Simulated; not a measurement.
# The honeycomb BP monolayer between two gates

Aim: charge, voltage and capacitance of the honeycomb BP monolayer in a field-effect set-up.

Method: plane-wave DFT, PBE-D3(BJ), built-in PAW.

## 1. Set-up

The cell holds 2 atoms: 1 P and 1 B. Cell: a = 3.210 Å, b = 3.210 Å, c = 31.000 Å, α = 90.0°, β = 90.0°, γ = 120.0°. Vacuum lies along c.

## 2. Relaxation

The starting cell is a guess, so the in-plane lattice and the atoms are relaxed first, with the slab cut off from its images along the normal.

input.yaml

```yaml
crystal:
  lattice:
    - [3.21, 0.0, 0.0]
    - [-1.605, 2.7799415461, 0.0]
    - [0.0, 0.0, 31.0]
  atoms:
    - { symbol: P, position: [0.6666666667, 0.3333333333, 0.5] }
    - { symbol: B, position: [0.3333333333, 0.6666666667, 0.5] }
  periodic: [true, true, false]
kpoints:
  mp_grid: { grid: [12, 12, 1] }
hamiltonian:
  xc: pbe
  dispersion: d3bj
scf:
  occupations: { method: fermi_dirac, width: 0.05 }
  convergence: { dr2_threshold: 1.0e-09 }
relax:
  f_tol: 0.004
  max_steps: 90
  cell: {}
output:
  write_potential: true
  write_density: true
  volumetric_format: npy
```

Command:

```console
$ dft run input.yaml --threads 4 --pin off --max-ram 8192MiB --backend cpu --events-out ev --progress --plain --runs-dir out
```

Numbers of over 12 decimals in the logs are rounded to 6 here.

Output:

```text
Warning: relax.cell: scf.convergence.dr2_threshold = 1e-9 eV is looser than the 2e-10 eV advised for a relaxation that steers and ends on the stress (1e-10 eV for each atom of the cell: 2). What an SCF threshold leaves in a stress goes as its square root, and in the free energy as the threshold itself, and one threshold admits the most on a small cell: [figures from the program's tests cut] Set scf.convergence.dr2_threshold to 2e-10 eV or tighter. The threshold is an SCF's pass mark: one that does not reach it within its budget of iterations ends unconverged, or closes short of it on a stop that the run arms, and scf.convergence.dr2_threshold's page says what that costs each kind of run
Engine: dft, aarch64-unknown-linux-gnu
Pseudopotentials: kind: paw
Pseudopotential: P, paw, valence charge 5, recommended cutoff 420 eV (normal), P.paw
Pseudopotential: B, paw, valence charge 3, recommended cutoff 420 eV (normal), B.paw
Functional definition: PBE
  parameter kappa = 0.804
  parameter beta = 0.066725
  exchange = pbe_x(kappa = kappa, mu = beta*pi^2/3)
  correlation = pbe_c(beta = beta)
Crystal: 2 atoms, lattice volume = 276.632 Å³
Basis set: ecut = 420 eV, 5479 PW (Γ), exchange–correlation on 48×48×432 points (8 copies of the dense FFT grid, shifted against one another)
Bands: 8, of which v1, the nominal top of the filled ones, is band 4 counted from 1 (3 counted from 0)
Symmetry: 12 space group operations
Space group: P-6m2 (ITA 187), of the structure as read, at distance tolerance 6.5e-5 Å
k-points: 19 of 144 (time reversal used)
Non-local potential: P, projectors of the file, l = 0: 2, l = 1: 2, l = 2: 2
Non-local potential: B, projectors of the file, l = 0: 2, l = 1: 2, l = 2: 1
PAW form: soft (Blöchl's): semilocal exchange-correlation on the pseudo side does not see the compensation charge
PAW one-centre angular grid: P, 110 points (default); XC on 64 Gauss nodes
PAW one-centre angular grid: B, 110 points (default); XC on 64 Gauss nodes
Initial density: superposition of atomic densities (neutral atoms: chi_scale 0, normalization atom), corrected by the library's trained network
Initial wavefunctions: pseudopotential atomic-orbital guess
Functional: x = pbe(κ = 0.804, μ = 0.219515), c = pbe(β = 0.066725)
SCF iter   1: F=—  HF=-911.938341 eV  |F-HF|=—  |Δ(HF+E_count)|=         —  Δρ=7.61e-4  dr2=1.72e-3  ethr=1.77e-3  ⟨swp⟩=10.5  Hψ=1955  notcnv=0
preconditioner: auto → none  [insulator: Δε(μ)=0.861 eV  Ē_g=11.220 eV  σ=0.050 eV  W_gap=1.00  n_scr=14 (ndim 8)  ℏωp=6.3 eV  f_vac=0.826  D(μ)=0.00/eV (n_scr^D=0)  ε∞_Penn≈1.3]
SCF iter   2: F=—  HF=-911.939594 eV  |F-HF|=—  |Δ(HF+E_count)|=   1.25e-3  Δρ=2.74e-4  dr2=1.95e-4  ethr=2.15e-5  ⟨swp⟩=3.5  Hψ=535  notcnv=0
SCF iter   3: F=—  HF=-911.939965 eV  |F-HF|=—  |Δ(HF+E_count)|=   3.70e-4  Δρ=1.14e-4  dr2=2.73e-5  ethr=2.44e-6  ⟨swp⟩=2.7  Hψ=287  notcnv=0
SCF iter   4: F=—  HF=-911.940043 eV  |F-HF|=—  |Δ(HF+E_count)|=   7.83e-5  Δρ=1.78e-5  dr2=1.01e-6  ethr=3.41e-7  ⟨swp⟩=3.1  Hψ=329  notcnv=0
SCF iter   5: F=—  HF=-911.940051 eV  |F-HF|=—  |Δ(HF+E_count)|=   7.99e-6  Δρ=9.60e-6  dr2=3.71e-7  ethr=1.26e-8  ⟨swp⟩=2.6  Hψ=320  notcnv=0
SCF iter   6: F=—  HF=-911.940051 eV  |F-HF|=—  |Δ(HF+E_count)|=   9.45e-8  Δρ=2.48e-6  dr2=2.23e-8  ethr=4.64e-9  ⟨swp⟩=2.7  Hψ=248  notcnv=0
SCF iter   7: F=—  HF=-911.940051 eV  |F-HF|=—  |Δ(HF+E_count)|=   1.62e-8  Δρ=5.31e-7  dr2=1.10e-9  ethr=2.78e-10  ⟨swp⟩=2.9  Hψ=252  notcnv=0
SCF iter   8: F=-911.940051 eV  HF=-911.940051 eV  |F-HF|=1.02e-11  |Δ(HF+E_count)|=  7.44e-10  Δρ=5.27e-8  dr2=7.18e-12  ethr=1.25e-11  ⟨swp⟩=10.5  Hψ=922  notcnv=0
SCF 1 converged in 8 iterations: F = -911.940051 eV  dr2 = 7.18e-12
  greatest PAW one-centre occupation: 0.776 electrons in one spin orbital (limit 2), on the P atom at site 0 (counted from 0), in its partial waves of l = 0
relax step   1: F+E_penalty+E_count = -911.94005072 eV  Δ(F+E_penalty+E_count) = +0.000e0 eV  max|allowed force component| = 1.758e-16 eV/Å  Δτ_max = 0.0000 Å  P = -0.243 N/m  Ω = 276.632 Å³  fix = [c, alpha, beta]  reactions: c -0.000 N/m  (8 SCF iters, accepted)
Crystal: 2 atoms, lattice volume = 276.304 Å³
Initial density: handed on by an earlier stage of this run
Initial wavefunctions: those handed on with the density
iter 1 solved again at ethr=4.27e-7 eV; its pass at ethr=3.10e-3 eV (dr2=3.41e-5 eV) is discarded
SCF iter   1: F=—  HF=-911.940211 eV  |F-HF|=—  |Δ(HF+E_count)|=         —  Δρ=9.11e-5  dr2=3.56e-5  ethr=4.27e-7  ⟨swp⟩=2.8  Hψ=1416  notcnv=0
preconditioner: auto → none  [insulator: Δε(μ)=0.887 eV  Ē_g=11.245 eV  σ=0.050 eV  W_gap=1.00  n_scr=14 (ndim 8)  ℏωp=6.3 eV  f_vac=0.832  D(μ)=0.00/eV (n_scr^D=0)  ε∞_Penn≈1.3]
SCF iter   2: F=—  HF=-911.940198 eV  |F-HF|=—  |Δ(HF+E_count)|=   1.28e-5  Δρ=2.64e-5  dr2=2.34e-6  ethr=4.27e-7  ⟨swp⟩=2.4  Hψ=238  notcnv=0
SCF iter   3: F=—  HF=-911.940197 eV  |F-HF|=—  |Δ(HF+E_count)|=   1.14e-6  Δρ=8.10e-6  dr2=1.57e-7  ethr=2.92e-8  ⟨swp⟩=2.9  Hψ=269  notcnv=0
SCF iter   4: F=—  HF=-911.940198 eV  |F-HF|=—  |Δ(HF+E_count)|=   1.22e-6  Δρ=3.02e-6  dr2=1.76e-8  ethr=1.96e-9  ⟨swp⟩=2.7  Hψ=254  notcnv=0
SCF iter   5: F=-911.940198 eV  HF=-911.940198 eV  |F-HF|=1.88e-10  |Δ(HF+E_count)|=  1.62e-10  Δρ=5.19e-7  dr2=6.57e-10  ethr=1.25e-11  ⟨swp⟩=10.3  Hψ=1157  notcnv=0
SCF 2 converged in 5 iterations: F = -911.940198 eV  dr2 = 6.57e-10
relax step   2: F+E_penalty+E_count = -911.94019787 eV  Δ(F+E_penalty+E_count) = -1.471e-4 eV  max|allowed force component| = 5.736e-16 eV/Å  Δτ_max = 0.0000 Å  P = -0.133 N/m  Ω = 276.304 Å³  energy of the carried Pulay correction = +2.296e-5 eV  fix = [c, alpha, beta]  reactions: c -0.000 N/m  (5 SCF iters, accepted)
Crystal: 2 atoms, lattice volume = 275.912 Å³
iter 1 solved again at ethr=6.18e-7 eV; its pass at ethr=3.10e-3 eV (dr2=4.94e-5 eV) is discarded
SCF iter   1: F=—  HF=-911.940300 eV  |F-HF|=—  |Δ(HF+E_count)|=         —  Δρ=1.10e-4  dr2=5.16e-5  ethr=6.18e-7  ⟨swp⟩=2.7  Hψ=1431  notcnv=0
preconditioner: auto → none  [insulator: Δε(μ)=0.884 eV  Ē_g=11.254 eV  σ=0.050 eV  W_gap=1.00  n_scr=14 (ndim 8)  ℏωp=6.3 eV  f_vac=0.832  D(μ)=0.00/eV (n_scr^D=0)  ε∞_Penn≈1.3]
SCF iter   2: F=—  HF=-911.940280 eV  |F-HF|=—  |Δ(HF+E_count)|=   1.98e-5  Δρ=3.19e-5  dr2=3.42e-6  ethr=6.18e-7  ⟨swp⟩=2.5  Hψ=251  notcnv=0
SCF iter   3: F=—  HF=-911.940278 eV  |F-HF|=—  |Δ(HF+E_count)|=   2.24e-6  Δρ=9.89e-6  dr2=2.32e-7  ethr=4.28e-8  ⟨swp⟩=2.8  Hψ=273  notcnv=0
SCF iter   4: F=—  HF=-911.940277 eV  |F-HF|=—  |Δ(HF+E_count)|=   9.28e-8  Δρ=3.65e-6  dr2=2.55e-8  ethr=2.90e-9  ⟨swp⟩=2.7  Hψ=249  notcnv=0
SCF iter   5: F=—  HF=-911.940277 eV  |F-HF|=—  |Δ(HF+E_count)|=  7.88e-10  Δρ=6.60e-7  dr2=1.08e-9  ethr=3.19e-10  ⟨swp⟩=2.7  Hψ=241  notcnv=0
SCF iter   6: F=-911.940277 eV  HF=-911.940277 eV  |F-HF|=1.25e-11  |Δ(HF+E_count)|=  3.60e-11  Δρ=5.11e-8  dr2=5.57e-12  ethr=1.25e-11  ⟨swp⟩=10.4  Hψ=915  notcnv=0
SCF 3 converged in 6 iterations: F = -911.940277 eV  dr2 = 5.57e-12
relax step   3: F+E_penalty+E_count = -911.94027744 eV  Δ(F+E_penalty+E_count) = -7.957e-5 eV  max|allowed force component| = 6.291e-16 eV/Å  Δτ_max = 0.0000 Å  P = +0.001 N/m  Ω = 275.912 Å³  energy of the carried Pulay correction = +5.046e-5 eV  fix = [c, alpha, beta]  reactions: c +0.000 N/m  (6 SCF iters, accepted)
Initial wavefunctions: pseudopotential atomic-orbital guess (no wavefunctions were taken with the density)
iter 1 solved again at ethr=1.43e-6 eV; its pass at ethr=3.10e-3 eV (dr2=1.14e-4 eV) is discarded
SCF iter   1: F=—  HF=-911.940225 eV  |F-HF|=—  |Δ(HF+E_count)|=         —  Δρ=2.10e-6  dr2=4.75e-9  ethr=1.43e-6  ⟨swp⟩=4.7  Hψ=2600  notcnv=0
eigensolver tolerance schedule: the retry pair's looser diagonalisation over-reported the residual by 24027.48 of it (diagonalisation noise at an unbounded share of the residual, at the tolerance the schedule requests for it); recorded, not acted on — ethr = c·dr2/N_el stays at c = 1.0e-1
preconditioner: auto → none  [insulator: Δε(μ)=0.889 eV  Ē_g=11.249 eV  σ=0.050 eV  W_gap=1.00  n_scr=14 (ndim 8)  ℏωp=6.3 eV  f_vac=0.832  D(μ)=0.00/eV (n_scr^D=0)  ε∞_Penn≈1.3]
SCF iter   2: F=—  HF=-911.940228 eV  |F-HF|=—  |Δ(HF+E_count)|=   3.88e-6  Δρ=1.47e-6  dr2=5.33e-9  ethr=5.94e-11  ⟨swp⟩=5.3  Hψ=447  notcnv=0
SCF iter   3: F=-911.940228 eV  HF=-911.940228 eV  |F-HF|=5.21e-10  |Δ(HF+E_count)|=  4.68e-10  Δρ=7.88e-7  dr2=7.92e-10  ethr=1.25e-11  ⟨swp⟩=12.9  Hψ=1403  notcnv=0
SCF 4 converged in 3 iterations: F = -911.940228 eV  dr2 = 7.92e-10
relax step   4: F+E_penalty+E_count = -911.94022841 eV  Δ(F+E_penalty+E_count) = +4.903e-5 eV  max|allowed force component| = 6.291e-16 eV/Å  Δτ_max = 0.0000 Å  P = -0.000 N/m  Ω = 275.912 Å³  fix = [c, alpha, beta]  reactions: c -0.000 N/m  stress off target by 2.51e-4 N/m on what of the cell is left free  SCF on the basis re-selected at this cell (its energy is not comparable with the rows above)  (3 SCF iters)
basis re-selected at this cell: Δ(F+E_penalty+E_count) = +4.903e-5 eV, ΔP = -0.001 N/m vs the last step (what re-selecting the basis moved, of the pressure what is left beyond the Pulay correction that the steps carried, after the strain that the cell walked since its last selection, with what the two solves' SCF thresholds leave and, on support functions, any second-order correction that the steps lacked; it is no m [...]
SCF converged after 3 iterations
Free energy (F): -911.940228 eV
Harris-Foulkes:  -911.940228 eV  (|F-HF|=5.21e-10)
Internal energy: -911.940225 eV  (E = F + TS)
E sigma→0 (E₀):  -911.940227 eV
Entropy (-TS):   -0.000004 eV (-0.002 meV/atom)
Fermi energy:    -4.666479 eV
--- Per-component energies (eV) ---
  E_band       = -89.149221
  E_kinetic    = 118.731302
  E_local      = -4715.637272  (includes V_loc(G=0)·N_el)
  E_nonlocal   = 45.992271
  E_hartree    = 2285.063429
  E_xc         = -93.093380
  E_vxc        = -98.026426  (∫ρ·V_xc dr)
  E_paw        = -648.107324  (= ΣΔE_a)
  E_vpaw       = -10.335991  (= ΣTr[D̂ρ^β])
  E_aug_tail   = 0.000000  (compensation charges beyond the density's cutoff)
  E_ewald      = 2095.367851
  E_disp       = -0.257103  (pairwise vdW)
  E_smearing   = -0.000004  (= −TS)
  E_closure    = 0.000000  (closes the sum)
  Σ components = -911.940228   (vs F -911.940228, Δ=0.00e0)
--- Forces (eV/Å), atoms counted from 1 ---
  atom   1  P      0.00000000     0.00000000     0.00000000
  atom   2  B      0.00000000     0.00000000     0.00000000
  max |Σ_I F_I| component: 1.55e-15 eV/Å
--- 2D stress c σ (N/m, compression-positive) ---
       -0.000251      -0.000000       0.000000
        0.000000      -0.000251      -0.000000
        0.000000      -0.000000      -0.000000
  P = ½ c Tr σ = -0.0003 N/m
--- Band table (eV; the first three rows and the last of 19) ---
  k-point 0: bands = ["-18.8296", "-9.2795", "-6.7701", "-6.7701", "-1.3642", "-0.4434", "-0.4434", "-0.2524"]
  k-point 1: bands = ["-18.7237", "-9.1643", "-7.3064", "-6.9752", "-1.2461", "-0.6274", "-0.1195", "-0.0129"]
  k-point 2: bands = ["-18.4087", "-8.8218", "-8.5709", "-7.4493", "-1.1492", "-0.7537", "0.2766", "0.7620"]
  k-point 18: bands = ["-15.3802", "-13.0384", "-11.4045", "-5.1110", "-4.2220", "1.2642", "2.1894", "3.3524"]
  the weakly bound empty levels are not read free of the cell's end (no_gap_told)
--- Relaxed structure (3 steps of the walk, 3 accepted, 1 SCFs on fresh bases) ---
  F+E_penalty+E_count = -911.94022841 eV   max|allowed force component| = 6.291e-16 eV/Å   (the final SCF, on the basis selected at the relaxed cell)
  cell:  # Å, volume = 275.9119 Å³
    - [3.205820, -2.3205858295726274e-19, 0]
    - [-1.602910, 2.776321, 0]
    - [0, 0, 31.0]
  atoms:
    - { symbol: P, position: [0.666667, 0.333333, 0.5] }
    - { symbol: B, position: [0.333333, 0.666667, 0.5] }
```

Wall time 5.6 s (4 threads of Arm Neoverse V1, shared host); peak memory 0.49 GiB.

Relaxation path:

```
step  energy less that of the first step (eV)  largest force component (eV/Å)  volume (Å³)
   1                                   0.0000                          0.0000       276.63
   2                                  -0.0001                          0.0000       276.30
   3                                  -0.0002                          0.0000       275.91
  4*                                  -0.0002                          0.0000       275.91
```

Relaxation steps marked * repeat the geometry before them on a plane-wave basis chosen anew for their cell, so energy and pressure can jump there.

The run keeps the 12 symmetry operations that it works with, so distortions that break them were not tested.

```csv
cell as run,before,after,change
a (Å),3.210,3.206,-0.1 %
b (Å),3.210,3.206,-0.1 %
```

Final coordinates:

```cif
data_structure
_symmetry_space_group_name_H-M 'P 1'
_symmetry_Int_Tables_number 1
_cell_length_a 3.2058
_cell_length_b 3.2058
_cell_length_c 31.0000
_cell_angle_alpha 90.000
_cell_angle_beta 90.000
_cell_angle_gamma 120.000
_cell_volume 275.91
loop_
_atom_site_label
_atom_site_type_symbol
_atom_site_fract_x
_atom_site_fract_y
_atom_site_fract_z
_atom_site_occupancy
P1 P 0.66667 0.33333 0.50000 1
B2 B 0.33333 0.66667 0.50000 1
```

The lattice constant a goes from 3.210 to 3.206 Å.

(Continued in part 2 of 3.)

[Logs are printed without paths, hosts, clocks, repeated set-up lines and the standing remarks that a program may print on its own settings, such as how far it seeks lower states.]

[Hosts, paths, dates, database ids (printed as entryN), source tags and the programs' standing remarks are cut or masked in the printed files.]

[Maps of the electrostatic potential energy from the program leave out the sawtooth potential of an applied field or a dipole correction, so their vacuum need not be flat; planar profiles and work functions include it.]
